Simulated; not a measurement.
Entries from a set of simulations; values are calculated unless marked as measured.

## SbAs (model cell, started as rocksalt type): phonons and vibrational spectra

The structure is cubic, space group Fm-3m (No. 225). Conventional cell: a = 5.763 Å, b = 5.763 Å, c = 5.763 Å, α = 90.00°, β = 90.00°, γ = 90.00°. Nearest to Sb lie 6 As at 2.88 Å. Nearest to As lie 6 Sb at 2.88 Å. Farther neighbours are not listed.

```yaml
method: DFT PBEsol, scalar-relativistic, plane waves, PAW
program: unnamed code
settings_of_one_run: cutoff 420 eV, 12×12×12 k-mesh, 4×4×4 q-mesh, Methfessel-Paxton occupations, smearing width 0.2 eV
cost: 4 runs, 5.4 min in all on 4 threads of Arm Neoverse V2, shared host (the runs of this entry)
notes: The structure was built from a prototype and need not be the compound’s stable phase. The program’s warnings: eigensolver not converged and vibrations at or below zero. With no gap, or one that is small against the smearing, the frequencies hang on the k mesh and the smearing, most of all near Kohn anomalies. A semilocal functional can close a gap that the real compound would have, so the metallic treatment may be an artefact of the level. Spin-orbit coupling is left out, which can matter for the heavy elements here. A phonon run warned that its eigensolver left some bands unconverged in a pass. The starting cell was built on a prototype and not taken from a measurement, so the phase need not exist. These are harmonic frequencies at zero temperature: anharmonic shifts, linewidths and thermal expansion are left out.
space_group_after_relaxation_within_0p01_a: Fm-3m
volume_per_atom: 23.9 Å³
electronic_character: no gap on this mesh
highest_optical_mode_at_the_zone_centre_no_lo_to_term: -143 cm⁻¹
lowest_optical_zone_centre_mode: -143 cm⁻¹
lowest_mode_on_the_q_mesh_acoustic_modes_at_gamma_apart: -143 cm⁻¹
highest_frequency_on_the_path_or_at_a_solved_wavevector: 184 cm⁻¹
imaginary_modes_on_the_4x4x4_q_mesh: yes
```

Modes are clearly imaginary (beyond 10i cm⁻¹) at 1 of the 8 irreducible wavevectors, most at Γ (143.4i cm⁻¹), so this structure is not a minimum of the energy. The optical modes at Γ form one degenerate level at -143 cm⁻¹ (negative means imaginary).

[Logs are printed without paths, hosts, clocks, repeated set-up lines and the standing remarks that a program may print on its own settings, such as how far it seeks lower states.]

[Hosts, paths, dates, database ids (printed as entryN), source tags and the programs' standing remarks are cut or masked in the printed files.]
